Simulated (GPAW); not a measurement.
Records of electronic-structure calculations.

```cif
data_v2cso
_symmetry_space_group_name_H-M 'P 1'
_symmetry_Int_Tables_number 1
_cell_length_a 2.9679
_cell_length_b 2.9679
_cell_length_c 20.9181
_cell_angle_alpha 90.000
_cell_angle_beta 90.000
_cell_angle_gamma 120.000
_cell_volume 159.57
loop_
_atom_site_label
_atom_site_type_symbol
_atom_site_fract_x
_atom_site_fract_y
_atom_site_fract_z
_atom_site_occupancy
S1 S 0.33334 0.66667 0.38244 1
V2 V 0.66667 0.33333 0.46017 1
C3 C 0.00000 0.00000 0.51291 1
V4 V 0.33334 0.66667 0.57001 1
O5 O 0.66667 0.33333 0.61756 1
_calc_subject 'Work function of V2COS MXene monolayer at several levels'
_calc_method 'GPAW, PAW setups; slab in vacuum (and 2 further levels or steps)'
_calc_program 'GPAW 26.7.0'
_calc_settings_of_one_run 'mode pw, cutoff 500 eV, PBE, k mesh (12, 12), fermi-dirac smearing, smearing width 0.05 eV, nbands 160, dipole on, probe 5.8 Å, vac 8 Å, collinear spin, starting moments 0 2 0 2 0 μB'
_calc_cost '9 runs, 72 min in all on 1 thread of Arm Neoverse V2, shared host (the runs of this entry)'
_calc_notes 'The relaxation of atoms and cell ran in a fully periodic cell without the dipole layer, so the atoms of this polar layer felt a small spurious field. One magnetic start was tried; another order may lie lower. The layer’s cell and atoms come from the relaxation; spin-orbit coupling and temperature are left out.'
_calc_work_function_upper_and_lower_face '6.550 and 5.281 eV'
_calc_dipole_along_the_normal '-0.0538 e Å'
```

[Logs are printed without paths, hosts, clocks, repeated set-up lines and the standing remarks that a program may print on its own settings, such as how far it seeks lower states.]

[Hosts, paths, dates, database ids (printed as entryN), source tags and the programs' standing remarks are cut or masked in the printed files.]
